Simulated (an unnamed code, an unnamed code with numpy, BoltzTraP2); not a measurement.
# RbSrBr3 (invented, perovskite type): deformation potentials from strained cells, part 2 of 2

What does a small strain do to the gap and valleys of RbSrBr3 (invented, perovskite type)? The cell was relaxed beforehand at this level; its volume lies 12.9 % under that of the starting entry.

unnamed code; DFT PBE, scalar-relativistic, plane waves, PAW.

So far. Step 7 (Strained cell: along z, -0.5 %): The run ends at a pressure of 0.09 GPa. Step 8 (Strained cell: shear along [111], +0.5 %): The run ends at a pressure of 0.00 GPa.

### Step 9. Strained cell: shear along [111], -0.5 %

The same strain reversed: the difference of the two runs gives the linear term.

The cell differs from the one that the last finished run ended in (α 89.4 → 90.6°, β 89.4 → 90.6°, γ 89.4 → 90.6°).

Contents of input.yaml:

```yaml
crystal:
  lattice:
    - [5.997385001, -0.029986925, -0.029986925]
    - [-0.029986925, 5.997385001, -0.029986925]
    - [-0.029986925, -0.029986925, 5.997385001]
  atoms:
    - { symbol: Rb, position: [0.0, 0.0, 0.0] }
    - { symbol: Sr, position: [0.5, 0.5, 0.5] }
    - { symbol: Br, position: [0.5, 0.5, 0.0] }
    - { symbol: Br, position: [0.5, 0.0, 0.5] }
    - { symbol: Br, position: [0.0, 0.5, 0.5] }
kpoints:
  mp_grid: { grid: [4, 4, 4] }
hamiltonian:
  xc: pbe
scf:
  occupations: { method: gaussian, width: 0.01 }
  n_extra_bands: 9
output:
  forces: true
  stress: true
  eigenvalues: true
  eigenstates: { kpoints: [[0.0, 0.0, 0.0], [0.5, 0.5, 0.5]] }
  write_potential: true
  volumetric_format: npy
```

Started as:

```bash
dft run input.yaml --threads 4 --pin off --max-ram 9216MiB --backend cpu --events-out ev --progress --plain --runs-dir out
```

Numbers of over 12 decimals in the logs are rounded to 6 here.

What it wrote:

```text
[...]
Crystal: 5 atoms, lattice volume = 215.701 Å³
Basis set: ecut = 420 eV, 4211 PW (Γ), exchange–correlation on 90×90×90 points (8 copies of the dense FFT grid, shifted against one another)
Bands: 29, of which v1, the nominal top of the filled ones, is band 20 counted from 1 (19 counted from 0)
Symmetry: 12 space group operations
[...]
k-points: 13 of 64
[...]
k-point 0: bands = [... 16 lower, 0.6104, 0.7883, 0.7883, 0.8173, 4.9146, 6.2564, 6.2777, 6.2777, ... 5 higher]
  k-point 1: bands = [... 16 lower, 0.5042, 0.5537, 0.7274, 0.7638, 5.4806, 6.3606, 6.7499, 6.7608, ... 5 higher]
  k-point 2: bands = [... 16 lower, 0.3491, 0.5016, 0.6972, 0.7410, 6.4613, 6.5835, 6.6351, 7.4412, ... 5 higher]
  k-point 12: bands = [... 16 lower, -0.2540, 1.0365, 1.0365, 1.0436, 6.4090, 7.3074, 7.3492, 7.3492, ... 5 higher]
[key lines of the parts left out:]
SCF converged after 6 iterations
Free energy (F): -15170.922142 eV
Fermi energy:    2.979072 eV
P = ⅓ Tr σ = 0.0030 GPa (0.030 kbar)
```

It took 1.2 s on 4 threads of Intel Xeon 6975P-C (Granite Rapids), shared host; peak memory 0.59 GiB.

From the run's Fermi level; bands 1 to 20 are filled. Levels at the listed points:

```
 k1   k2   k3  band 18 (eV)  band 19 (eV)  band 20 (eV)  band 21 (eV)  band 22 (eV)  band 23 (eV)
  0    0    0        -2.191        -2.191        -2.162         1.935         3.277         3.299
0.5  0.5  0.5        -1.943        -1.943        -1.935          3.43         4.328          4.37
```

The run ends at a pressure of 0.00 GPa.

### Step 10. Deformation potentials

Levels of different cells share no zero. Differences between bands need none; single edges are taken against the potential at the nuclei and a deep semicore band.

This step: DFT PBE, scalar-relativistic, plane waves, PAW (unnamed code with numpy post-processing).

Numbers from this step:

```
bulk modulus                            : 16.8 GPa
conduction volume potential             : 2.338 eV, from the deepest semicore band
valence volume potential                : 3.98 eV, from the deepest semicore band
C11                                     : 39.7 GPa
C12                                     : 5.4 GPa
C44                                     : 4.1 GPa
effective acoustic potentials           : 2.34 eV, electrons, as the scattering model takes them: the volume part, with a shear part where a uniaxial potential or b and d were obtained; below cubic symmetry the r.m.s. over the strain directions that were run, each counted once
volume deformation potential of the gap : -1.642 eV, dE_gap/dlnV
pressure coefficient of the gap         : 97.6 meV/GPa
```

Central differences at +-0.005; hydro per unit volume strain; trig: xy = yz = xz; mean over a degenerate set; potential at the nuclei: smooth potential under a Gaussian of 0.2 Å, mean over atoms; neither reference gives absolute potentials. Deformation, by row:

```
strain        band  point  kx (Å⁻¹)  ky (Å⁻¹)  kz (Å⁻¹)  dE/d(strain), from the electrostatic potential at the nuclei (eV)  the same from the deepest semicore band (eV)  lowest branch less the mean (eV)  highest branch less the mean (eV)
 hydro  conduction      Γ         0         0         0                                                             -0.678                                         2.338                                 -                                  -
 hydro     valence      R    -0.524    -0.524    -0.524                                                              0.964                                          3.98                                 0                                  0
    zz  conduction      Γ         0         0         0                                                             -0.677                                         2.341                                 -                                  -
    zz     valence      R    -0.524    -0.524    -0.524                                                              0.965                                         3.982                            -0.319                              0.637
  trig  conduction      Γ         0         0         0                                                              0.002                                         0.001                                 -                                  -
  trig     valence      R    -0.524    -0.524    -0.524                                                                  0                                             0                            -0.992                              0.496
```

One per cent more volume, by uniform scaling, moves the gap of 3.88 eV by -16 meV.

### Step 11. What came out

| Item | Value |
| --- | --- |
| bulk modulus | 16.8 GPa |
| conduction volume potential | 2.338 eV, from the deepest semicore band |
| valence volume potential | 3.98 eV, from the deepest semicore band |
| C11 | 39.7 GPa |
| C12 | 5.4 GPa |
| C44 | 4.1 GPa |
| effective acoustic potentials | 2.34 eV, electrons, as the scattering model takes them: the volume part, with a shear part where a uniaxial potential or b and d were obtained; below cubic symmetry the r.m.s. over the strain directions that were run, each counted once |
| volume deformation potential of the gap | -1.642 eV, dE_gap/dlnV |
| pressure coefficient of the gap | 97.6 meV/GPa |

The gap changes by -1.64 eV per unit of uniform volume strain, and by 98 meV per GPa of hydrostatic pressure. Uniform shrinking of the cell opens the gap. Differences between bands need no reference. Shifts of a single edge depend on the reference, and neither one used here is absolute. Spin–orbit coupling is left out, which can shift and split bands of the heavier elements. The structure was built on a prototype and is not known to exist; its stability against other structures was not tested. A zone-centre mode is imaginary: this structure is unstable and would distort.

[Launcher and loader lines and one remark on files are left out of these logs.]

[Logs are printed without paths, hosts, clocks, repeated set-up lines and the standing remarks that a program may print on its own settings, such as how far it seeks lower states.]

[Hosts, paths, dates, database ids (printed as entryN), source tags and the programs' standing remarks are cut or masked in the printed files.]
